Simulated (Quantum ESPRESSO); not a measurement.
# Core-hole calculation of the Pd K edge in CaPd (Pm-3m)

What does one-electron theory with a core hole give for the Pd K edge of CaPd (Pm-3m)?

Method: X-ray absorption near-edge structure, plane-wave PAW LDA, one-electron final states by a Lanczos continued fraction, in Quantum ESPRESSO 7.5.

## 1. The structure

The structure is cubic, space group Pm-3m (No. 221). The conventional cell has a = 3.506 Å, b = 3.506 Å, c = 3.506 Å, α = 90.00°, β = 90.00°, γ = 90.00°. Nearest to Pd lie 8 Ca at 3.04 Å. Nearest to Ca lie 8 Pd at 3.04 Å. Farther neighbours are not listed.

Coordinates:

```cif
data_structure
_symmetry_space_group_name_H-M 'Pm-3m'
_symmetry_Int_Tables_number 221
_cell_length_a 3.5057
_cell_length_b 3.5057
_cell_length_c 3.5057
_cell_angle_alpha 90.000
_cell_angle_beta 90.000
_cell_angle_gamma 90.000
_cell_volume 43.08
loop_
_atom_site_label
_atom_site_type_symbol
_atom_site_symmetry_multiplicity
_atom_site_Wyckoff_symbol
_atom_site_fract_x
_atom_site_fract_y
_atom_site_fract_z
_atom_site_occupancy
Pd1 Pd 1 b 0.50000 0.50000 0.50000 1
Ca1 Ca 1 a 0.00000 0.00000 0.00000 1
```

## 2. The field without a hole

A plain self-consistent run shows whether there is a gap, which decides the set-up of the core-hole run.

The PAW data sets are made with ld1.x, with reconstruction data.

File scf.in:

```
&control
   calculation='scf', prefix='x', pseudo_dir='../pp', outdir='tmp', tprnfor=.true.
/
&system
   ibrav=0, nat=2, ntyp=2, nbnd=14
   ecutwfc=45, ecutrho=560
   occupations='smearing', smearing='mv', degauss=0.015
/
&electrons
   conv_thr=2.0e-08, electron_maxstep=120
   mixing_beta=0.5
/
ATOMIC_SPECIES
Pd3 1.0 Pd.lda-n-kjpaw.UPF
Ca 1.0 Ca.lda-spn-kjpaw.UPF
CELL_PARAMETERS angstrom
  3.50568548 0.00000000 0.00000000
  0.00000000 3.50568548 0.00000000
  0.00000000 0.00000000 3.50568548
ATOMIC_POSITIONS crystal
Pd3  0.50000000 0.50000000 0.50000000
Ca   0.00000000 0.00000000 0.00000000
K_POINTS automatic
8 8 8 0 0 0
```

Started as:

```
OMP_NUM_THREADS=1 mpirun --oversubscribe --bind-to none -np 4 pw.x -nk 4 -in scf.in > scf.out
```

Output:

```text
     [... banner and references ...]
using ibrav=0 with symmetry is DISCOURAGED, use correct ibrav instead

     G-vector sticks info
     --------------------

     Using Slab Decomposition

     bravais-lattice index     =            0
     lattice parameter (alat)  =       6.6248  a.u.
     unit-cell volume          =     290.7471 (a.u.)^3
     number of atoms/cell      =            2
     number of atomic types    =            2
     number of electrons       =        20.00
     number of Kohn-Sham states=           14
     kinetic-energy cutoff     =      45.0000  Ry
     charge density cutoff     =     560.0000  Ry
     scf convergence threshold =      2.0E-08
     mixing beta               =       0.5000
     number of iterations used =            8  plain     mixing
     Exchange-correlation= SLA  PZ   NOGX NOGC
                           (   1   1   0   0   0   0   0)

     celldm(1)=   6.624785  celldm(2)=   0.000000  celldm(3)=   0.000000
     celldm(4)=   0.000000  celldm(5)=   0.000000  celldm(6)=   0.000000

     crystal axes: (cart. coord. in units of alat)
               a(1) = (   1.000000   0.000000   0.000000 )
               a(2) = (   0.000000   1.000000   0.000000 )
               a(3) = (   0.000000   0.000000   1.000000 )

     reciprocal axes: (cart. coord. in units 2 pi/alat)
               b(1) = (  1.000000  0.000000  0.000000 )
               b(2) = (  0.000000  1.000000  0.000000 )
               b(3) = (  0.000000  0.000000  1.000000 )

     PseudoPot. #1 for Pd:     Pseudo is Projector augmented-wave + core cor, Zval = 10.0

     PseudoPot. #2 for Ca:     Pseudo is Projector augmented-wave + core cor, Zval = 10.0

     atomic species   valence    mass     pseudopotential
     Pd3              10.00     1.00000     Pd( 1.00)
     Ca               10.00     1.00000     Ca( 1.00)

     48 Sym. Ops., with inversion, found

   Cartesian axes

     site n.     atom                  positions (alat units)
         1        Pd3    tau(   1) = (   0.5000000   0.5000000   0.5000000  )
         2        Ca     tau(   2) = (   0.0000000   0.0000000   0.0000000  )

     number of k points=    35  Marzari-Vanderbilt smearing, width (Ry)=  0.0150
                       cart. coord. in units 2pi/alat
        k(    1) = (   0.0000000   0.0000000   0.0000000), wk =   0.0039062
        k(    2) = (   0.0000000   0.0000000   0.1250000), wk =   0.0234375
        k(    3) = (   0.0000000   0.0000000   0.2500000), wk =   0.0234375
        k(    4) = (   0.0000000   0.0000000   0.3750000), wk =   0.0234375
        k(    5) = (   0.0000000   0.0000000  -0.5000000), wk =   0.0117188
[...]
k(   33) = (   0.3750000   0.3750000  -0.5000000), wk =   0.0468750
        k(   34) = (   0.3750000  -0.5000000  -0.5000000), wk =   0.0234375
        k(   35) = (  -0.5000000  -0.5000000  -0.5000000), wk =   0.0039062

     Dense  grid:    65117 G-vectors     FFT dimensions: (  50,  50,  50)

     Smooth grid:    11837 G-vectors     FFT dimensions: (  30,  30,  30)

     Initial potential from superposition of free atoms

     starting charge      19.9954, renormalised to      20.0000
     Starting wfcs are   17 randomized atomic wfcs
     Checking if some PAW data can be deallocated...

     per-process dynamical memory:    42.9 Mb

     Self-consistent Calculation

     iteration #  1     ecut=    45.00 Ry     beta= 0.50
     Davidson diagonalization with overlap
     ethr =  1.00E-02,  avg # of iterations =  7.5

     Threshold (ethr) on eigenvalues was too large:
     Diagonalizing with lowered threshold

     Davidson diagonalization with overlap
     ethr =  1.73E-04,  avg # of iterations =  8.1

     total energy              =    -451.78512746 Ry
     estimated scf accuracy    <       0.07257831 Ry

     iteration #  2     ecut=    45.00 Ry     beta= 0.50
     Davidson diagonalization with overlap
[...]
ethr =  1.01E-09,  avg # of iterations =  7.5

     total energy              =    -451.82216504 Ry
     estimated scf accuracy    <       0.00000873 Ry

     iteration #  9     ecut=    45.00 Ry     beta= 0.50
     Davidson diagonalization with overlap
     ethr =  1.01E-09,  avg # of iterations =  6.2

     total energy              =    -451.82216670 Ry
     estimated scf accuracy    <       0.00000029 Ry

     iteration # 10     ecut=    45.00 Ry     beta= 0.50
     Davidson diagonalization with overlap
     ethr =  1.01E-09,  avg # of iterations =  2.0

     End of self-consistent calculation

          k = 0.0000 0.0000 0.0000 (  1503 PWs)   bands (ev):

   -30.4428 -11.6158 -11.6158 -11.6158   4.3923   6.3259   6.3259   7.6789
     7.6789   7.6789  12.6074  12.6074  15.3544  15.3544

          k = 0.0000 0.0000 0.1250 (  1470 PWs)   bands (ev):

   -30.4394 -11.6555 -11.6131 -11.6131   4.6309   6.3841   6.4394   7.6423
     7.6423   7.7003  12.5071  12.5270  14.7021  14.7022

          k = 0.0000 0.0000 0.2500 (  1446 PWs)   bands (ev):

   -30.4314 -11.7507 -11.6066 -11.6066   5.2905   6.5329   6.7501   7.5556
     7.5556   7.7524  11.8640  12.2544  13.8493  13.8493

          k = 0.0000 0.0000 0.3750 (  1462 PWs)   bands (ev):

   -30.4234 -11.8440 -11.6004 -11.6004   6.0961   6.6950   7.2931   7.4720
     7.4720   7.8054  10.4160  11.9854  13.2787  13.2787

          k = 0.0000 0.0000-0.5000 (  1462 PWs)   bands (ev):

   -30.4201 -11.8820 -11.5979 -11.5979   6.4304   6.7667   7.4384   7.4384
     7.8278   7.9989   9.2881  11.8685  13.0809  13.0809

          k = 0.0000 0.1250 0.1250 (  1456 PWs)   bands (ev):

[...]
k = 0.0000 0.1250-0.5000 (  1482 PWs)   bands (ev):

[...]
k = 0.0000 0.2500-0.5000 (  1498 PWs)   bands (ev):

[...]
k = 0.0000 0.3750-0.5000 (  1482 PWs)   bands (ev):

[...]
k = 0.0000-0.5000-0.5000 (  1492 PWs)   bands (ev):

[...]
k = 0.1250 0.1250-0.5000 (  1476 PWs)   bands (ev):

[...]
k = 0.1250 0.2500-0.5000 (  1488 PWs)   bands (ev):

[...]
k = 0.1250 0.3750-0.5000 (  1492 PWs)   bands (ev):

[...]
k = 0.1250-0.5000-0.5000 (  1496 PWs)   bands (ev):

[...]
k = 0.2500 0.2500 0.3750 (  1493 PWs)   bands (ev):

[...]
k = 0.2500 0.2500-0.5000 (  1488 PWs)   bands (ev):

[...]
k = 0.2500 0.3750 0.3750 (  1481 PWs)   bands (ev):

[...]
k = 0.2500 0.3750-0.5000 (  1492 PWs)   bands (ev):

[...]
k = 0.2500-0.5000-0.5000 (  1460 PWs)   bands (ev):

[...]
k = 0.3750 0.3750 0.3750 (  1487 PWs)   bands (ev):

[...]
k = 0.3750 0.3750-0.5000 (  1488 PWs)   bands (ev):

   -30.3852 -11.8188 -11.7809 -11.7802   6.7743   6.9277   6.9597   7.8223
     8.0204   9.5513  10.2238  10.7595  14.8740  15.2850

          k = 0.3750-0.5000-0.5000 (  1480 PWs)   bands (ev):

   -30.3821 -11.8149 -11.8149 -11.7772   6.7980   6.9179   6.9179   7.8890
     8.2810   9.9974  10.1817  10.1817  14.8560  15.1104

          k =-0.5000-0.5000-0.5000 (  1472 PWs)   bands (ev):

   -30.3790 -11.8117 -11.8117 -11.8117   6.8814   6.8814   6.8814   8.2852
     8.2852  10.0543  10.0543  10.0543  14.1141  15.9966

     the Fermi energy is     9.5268 ev

!    total energy              =    -451.82216675 Ry
     total all-electron energy =    -11440.264029 Ry
     estimated scf accuracy    <          3.3E-09 Ry
     smearing contrib. (-TS)   =       0.00000249 Ry
     internal energy E=F+TS    =    -451.82216924 Ry

     The total energy is F=E-TS. E is the sum of the following terms:
     one-electron contribution =     -20.30391951 Ry
     hartree contribution      =      25.19681667 Ry
     xc contribution           =     -33.35882098 Ry
     ewald contribution        =    -109.86720957 Ry
     one-center paw contrib.   =    -313.48903585 Ry

     convergence has been achieved in  10 iterations

     Forces acting on atoms (cartesian axes, Ry/au):

     atom    1 type  1   force =     0.00000000    0.00000000    0.00000000
     atom    2 type  2   force =     0.00000000    0.00000000    0.00000000

     Total force =     0.000000     Total SCF correction =     0.000000

     XML data file, charge density, pseudopotentials, collected wavefunctions

=------------------------------------------------------------------------------=
   JOB DONE.
=------------------------------------------------------------------------------=
```

It took 8 s on 4 MPI ranks of Intel Xeon Platinum 8488C (Sapphire Rapids), shared host; peak memory 0.12 GiB.

Absorbing atoms carry a label of their own (element plus a letter or digit), as the spectrum program needs them as separate species.

The mesh shows no gap, so the system is treated as a metal and the core electron is put at the Fermi level (neutral cell).

## 3. Spectrum without a core hole, Pd atom 1

Without a hole the spectrum is the empty density of states of the right symmetry on the absorber, weighted by matrix elements. It needs only the small cell and serves as the baseline.

The absorber has 8 Ca at 3.04 Å and 6 Pd at 3.51 Å (cube and octahedron, as in bcc, site symmetry m-3m).

File xspectra.in:

```
&input_xspectra
   calculation='xanes_dipole', edge='K'
   prefix='x', outdir='tmp', xiabs=1, xe0=9.5268
   xonly_plot=.false., x_save_file='xanes.sav'
   xniter=3000, xcheck_conv=20, xerror=0.005
   xcoordcrys=.false., xepsilon(1)=1, xepsilon(2)=0, xepsilon(3)=0
/
&plot
   xnepoint=501, xemin=-10, xemax=70, terminator=.true., cut_occ_states=.true.
   xgamma=0.4
/
&pseudos
   filecore='../Pd.wfc'
/
&cut_occ
   cut_desmooth=0.1, cut_stepl=0.05, cut_stepu=0.05, cut_ierror=1e-5
/
7 7 7 0 0 0
```

Started as:

```
OMP_NUM_THREADS=1 mpirun --oversubscribe --bind-to none -np 4 xspectra.x -nk 4 -in xspectra.in > xspectra.out
```

Output:

```text
     [... banner and references ...]
Reading input_file

     calculation: xanes_dipole

     xepsilon  [cartesian coordinates]:   1.000000   0.000000   0.000000

     xonly_plot: FALSE
        => complete calculation: Lanczos + spectrum plot

     filecore (core-wavefunction file): ../Pd.wfc

     main plot parameters:
        cut_occ_states: TRUE
        gamma_mode:  constant
        -> using xgamma [eV]:  0.40
        xemin [eV]: -10.00
        xemax [eV]:  70.00
        xnepoint:  501
        xe0 [eV]:   9.526800 (energy zero read in input file)

[...]
x_save_file name:
     ->  xanes.sav
     x_save_file version:  2

     ... End STEP 1 ...

     ... Begin STEP 2 ...

     The spectrum is calculated using the following parameters:
        xe0 [eV]:    9.5268
        the occupied states are elimintate from the spectrum
        xemin [eV]: -10.00
        xemax [eV]:  70.00
        xnepoint:  501
        constant broadening parameter [eV]:    0.400
        Core level energy [eV]: -0.2435E+05
         (from electron binding energy of neutral atoms in X-ray data booklet)

     Cross-section successfully written in xanes.dat

     ... End STEP 2 ...

                                END JOB XSpectra
```

It took 18 s on 4 MPI ranks; peak memory 0.11 GiB; 70 s of CPU time.

The core hole lives too briefly for so narrow a line (tabulated full width 6.2 eV). The run keeps xgamma small, and the tables are broadened afterwards: Lorentzian half width 3.12 eV (not a setting of the program: the run's 0.4 eV curve was folded afterwards with a further Lorentzian).

The Pd K spectrum, Pd atom 1, no core hole (energy from the energy zero of the input (xe0, at the border of filled and empty states); intensity scaled to a mean of 1 over the first 20 eV; folded afterwards to Lorentzian half width 3.12 eV; the points at xe0, where the cut of filled states can leave a spike, are interpolated):

```csv
E (eV),intensity
-2.00,0.31
-1.25,0.37
-0.50,0.44
0.25,0.52
1.00,0.60
1.75,0.65
2.50,0.69
3.25,0.72
4.00,0.73
4.75,0.75
5.50,0.77
6.25,0.80
7.00,0.85
7.75,0.91
8.50,0.98
9.25,1.06
10.00,1.14
10.75,1.21
11.50,1.26
12.25,1.28
13.00,1.28
13.75,1.26
14.50,1.23
15.25,1.21
16.00,1.18
16.75,1.17
17.50,1.16
18.25,1.16
19.00,1.18
19.75,1.20
20.50,1.22
21.25,1.23
22.00,1.24
22.75,1.25
23.50,1.27
24.25,1.29
25.00,1.31
25.75,1.34
26.50,1.37
27.25,1.39
28.00,1.41
28.75,1.43
29.50,1.43
30.25,1.42
31.00,1.41
31.75,1.40
```

Main maxima below 30 eV (height): 12.6 eV (1.28) and 29.2 eV (1.43). A K edge sees empty p states on the absorber.

## 4. Supercell without a hole, the energy reference

The photon energy needs a difference of total energies, so the cell and mesh of the coming hole run are first run without a hole.

File scf.in:

```
&control
   calculation='scf', prefix='x', pseudo_dir='../pp', outdir='tmp', tprnfor=.true.
/
&system
   ibrav=0, nat=8, ntyp=2, nbnd=49
   ecutwfc=45, ecutrho=560
   occupations='smearing', smearing='mv', degauss=0.015
/
&electrons
   conv_thr=8.0e-08, electron_maxstep=120
   mixing_beta=0.5
/
ATOMIC_SPECIES
Pd 1.0 Pd.lda-n-kjpaw.UPF
Ca 1.0 Ca.lda-spn-kjpaw.UPF
CELL_PARAMETERS angstrom
  3.50568548 3.50568548 3.50568548
  -3.50568548 3.50568548 -3.50568548
  -3.50568548 3.50568548 3.50568548
ATOMIC_POSITIONS crystal
Pd   0.50000000 0.00000000 0.00000000
Pd   0.00000000 0.50000000 0.00000000
Pd   0.50000000 0.50000000 0.50000000
Pd   0.00000000 0.00000000 0.50000000
Ca   0.00000000 0.00000000 0.00000000
Ca   0.50000000 0.50000000 0.00000000
Ca   0.00000000 0.50000000 0.50000000
Ca   0.50000000 0.00000000 0.50000000
K_POINTS automatic
5 5 5 0 0 0
```

Started as:

```
OMP_NUM_THREADS=1 mpirun --oversubscribe --bind-to none -np 4 pw.x -nk 4 -in scf.in > scf.out
```

Output:

```text
     [... banner and references ...]
[banner, memory and clock lines left out]
Found identity + (  0.5000 -0.5000 -0.0000) symmetry
     This is a supercell, fractional translations are disabled
     using ibrav=0 with symmetry is DISCOURAGED, use correct ibrav instead

     G-vector sticks info

     bravais-lattice index     =            0
     lattice parameter (alat)  =      11.4745  a.u.
     unit-cell volume          =    1162.9886 (a.u.)^3
[...]
atom    1 type  1   force =     0.00000000   -0.00000000   -0.00000000
     atom    2 type  1   force =    -0.00000000   -0.00000000    0.00000000
     atom    3 type  1   force =    -0.00000000   -0.00000000    0.00000000
[...]
atom    7 type  2   force =    -0.00000000   -0.00000000    0.00000000
     atom    8 type  2   force =    -0.00000000   -0.00000000    0.00000000

     Total force =     0.000000     Total SCF correction =     0.000000

     XML data file, charge density, pseudopotentials, collected wavefunctions
[key lines of the parts left out:]
!    total energy              =   -1807.29366438 Ry
the Fermi energy is     9.5127 ev
convergence has been achieved in  24 iterations
```

It took 65 s on 4 MPI ranks; peak memory 0.39 GiB; 4.3 min of CPU time.

Reference energy: -622610.954 eV with the cores included.

## 5. The atom with a core hole

The final state has one core electron fewer, so a PAW data set is made for an atom with that hole.

File Pd.lda-n-kjpaw-1sch.ld1.in:

```
&input
   title='Pd', zed=46., rel=1, iswitch=3, dft='PZ',
   config='1s1 2s2 2p6 3s2 3p6 3d10 4s2 4p6 5s1 5p0 4d10'
/
&inputp
   file_pseudopw='Pd.lda-n-kjpaw-1sch.UPF', author='',
   lpaw=.true.,
   pseudotype=3,
   lloc=-1,
   rcloc=2.2,
   which_augfun='PSQ',
   rmatch_augfun_nc=.true.,
   nlcc=.true.,
   new_core_ps=.true.,
   rcore=1.8,
   tm=.true.,
   zval=11,
   lgipaw_reconstruction=.true., use_paw_as_gipaw=.true.
/
6
5S  1  0  1.00  0.00  1.80  2.40  0.0
5S  1  0  0.00  4.00  1.80  2.40  0.0
5P  2  1  0.00  0.00  1.80  2.60  0.0
5P  2  1  0.00  3.50  1.80  2.60  0.0
4D  3  2  10.00  0.00  0.81  1.90  0.0
4D  3  2  0.00  0.05  0.81  1.90  0.0
```

Started as:

```
ld1.x < Pd.lda-n-kjpaw-1sch.ld1.in > Pd.lda-n-kjpaw-1sch.ld1.out
```

Output:

```text
     [... banner and references ...]
PAW data will be used for GIPAW calculation
     --------------------------- All-electron run ----------------------------

     Pd
     scalar relativistic calculation

     atomic number is 46.00
     dft =PZ   lsd =0 sic =0 latt =0  beta=0.20 tr2=1.0E-14
     Exchange-correlation= PZ
                           (   1   1   0   0   0   0   0)
     mesh =1235 r(mesh) =  99.12271 a.u. xmin = -7.00 dx = 0.01250
     1 Ry =  13.60569312 eV, c = 137.03599908

     n l     nl                  e(Ry)          e(Ha)          e(eV)
     1 0     1S 1( 1.00)     -1817.3614      -908.6807    -24726.4621
     2 0     2S 1( 2.00)      -270.0597      -135.0299     -3674.3498
     2 1     2P 1( 6.00)      -245.2588      -122.6294     -3336.9154
[...]
3 2     3D 1(10.00)       -26.4569       -13.2285      -359.9648
[...]
4 2     4D 1(10.00)        -0.5697        -0.2849        -7.7513

     final scf error:  6.0E-15 reached in  40 iterations

     Etot =   -8287.635554 Ry,   -4143.817777 Ha, -112759.026057 eV

     Ekin =    8542.856166 Ry,    4271.428083 Ha,  116231.479394 eV
     Encl =  -20465.353334 Ry,  -10232.676667 Ha, -278445.317115 eV
     Eh   =    3885.885896 Ry,    1942.942948 Ha,   52870.171015 eV
     Exc  =    -251.024282 Ry,    -125.512141 Ha,   -3415.359352 eV

     normalization and overlap integrals

     s(1S/1S) =  1.000000  <r> =   0.0317  <r2> =    0.0014  r(max) =   0.0207
     s(1S/2S) = -0.011228
     s(1S/3S) = -0.004642
     s(1S/4S) = -0.002014
[...]
s(2S/2S) =  1.000000  <r> =   0.1363  <r2> =    0.0219  r(max) =   0.1146
[...]
s(2P/2P) =  1.000000  <r> =   0.1180  <r2> =    0.0170  r(max) =   0.0915
[...]
Encl =  -20465.353334 Ry,  -10232.676667 Ha, -278445.317115 eV
     Eh   =    3885.885896 Ry,    1942.942948 Ha,   52870.171015 eV
     Exc  =    -251.024282 Ry,    -125.512141 Ha,   -3415.359352 eV

     normalization and overlap integrals

[...]
s(3S/5S) = -0.000198
[...]
s(3P/5P) = -0.000103
     s(3D/3D) =  1.000000  <r> =   0.3457  <r2> =    0.1424  r(max) =   0.2715
     s(3D/4D) = -0.000384
     s(4S/4S) =  1.000000  <r> =   0.9180  <r2> =    0.9563  r(max) =   0.8260
     s(4S/5S) = -0.000119
     s(4P/4P) =  1.000000  <r> =   1.0016  <r2> =    1.1525  r(max) =   0.8793
     s(4P/5P) = -0.000060
     s(5S/5S) =  1.000000  <r> =   3.1440  <r2> =   11.4983  r(max) =   2.5127
     s(5P/5P) =  1.000000  <r> =   4.9984  <r2> =   30.4071  r(max) =   3.6560
     s(4D/4D) =  1.000000  <r> =   1.4178  <r2> =    2.5075  r(max) =   1.0344

     ------------------------ End of All-electron run ------------------------

     ---------------------- Testing the pseudopotential ----------------------

     Pd
     scalar relativistic calculation

     atomic number is 46.00   valence charge is 11.00
     dft = SLA  PZ   NOGX NOGC   lsd =0 sic =0 latt =0  beta=0.20 tr2=1.0E-14
     mesh =1235 r(mesh) =  99.12271 xmin = -7.00 dx = 0.01250

     n l     nl             e AE (Ry)        e PS (Ry)    De AE-PS (Ry)
     1 0     5S   1( 1.00)       -0.33942       -0.33943        0.00000
     2 1     5P   1( 0.00)       -0.06326       -0.06326       -0.00000
     3 2     4D   1(10.00)       -0.56971       -0.56971        0.00000

     eps = 9.6E-17  iter =  4

     Etot =   -8287.635554 Ry,   -4143.817777 Ha, -112759.026057 eV
     Etotps =  -308.127524 Ry,    -154.063762 Ha,   -4192.288533 eV

     Ekin =     157.912332 Ry,      78.956166 Ha,    2148.506733 eV
     Encl =    -287.311977 Ry,    -143.655988 Ha,   -3909.078589 eV
     Ehrt =      72.296398 Ry,      36.148199 Ha,     983.642601 eV
     Ecxc =    -251.024277 Ry,    -125.512138 Ha,   -3415.359277 eV
     (Ecc =      -6.875955 Ry,      -3.437978 Ha,     -93.552134 eV)

     ---------------------- End of pseudopotential test ----------------------
```

The job ended after 1 s (1 MPI rank; peak memory 0.12 GiB).

Removing the core electron and adding it to the valence shell costs the free atom 24415.7 eV.

(Part 1 of 3 ends here.)

[Banner, clock and machine lines of the logs are left out without a mark of their own.]

[Logs are printed without paths, hosts, clocks, repeated set-up lines and the standing remarks that a program may print on its own settings, such as how far it seeks lower states.]

[Hosts, paths, dates, database ids (printed as entryN), source tags and the programs' standing remarks are cut or masked in the printed files.]

[Lists of maxima count a maximum above −3 eV only where it reaches 4 % of the highest in the window and stands out from its surroundings by 2 % of it (1.5 % where it reaches 55 %); shoulders and weaker maxima are passed over, and of the rest the first, up to two pre-edge ones and the few strongest are named.]
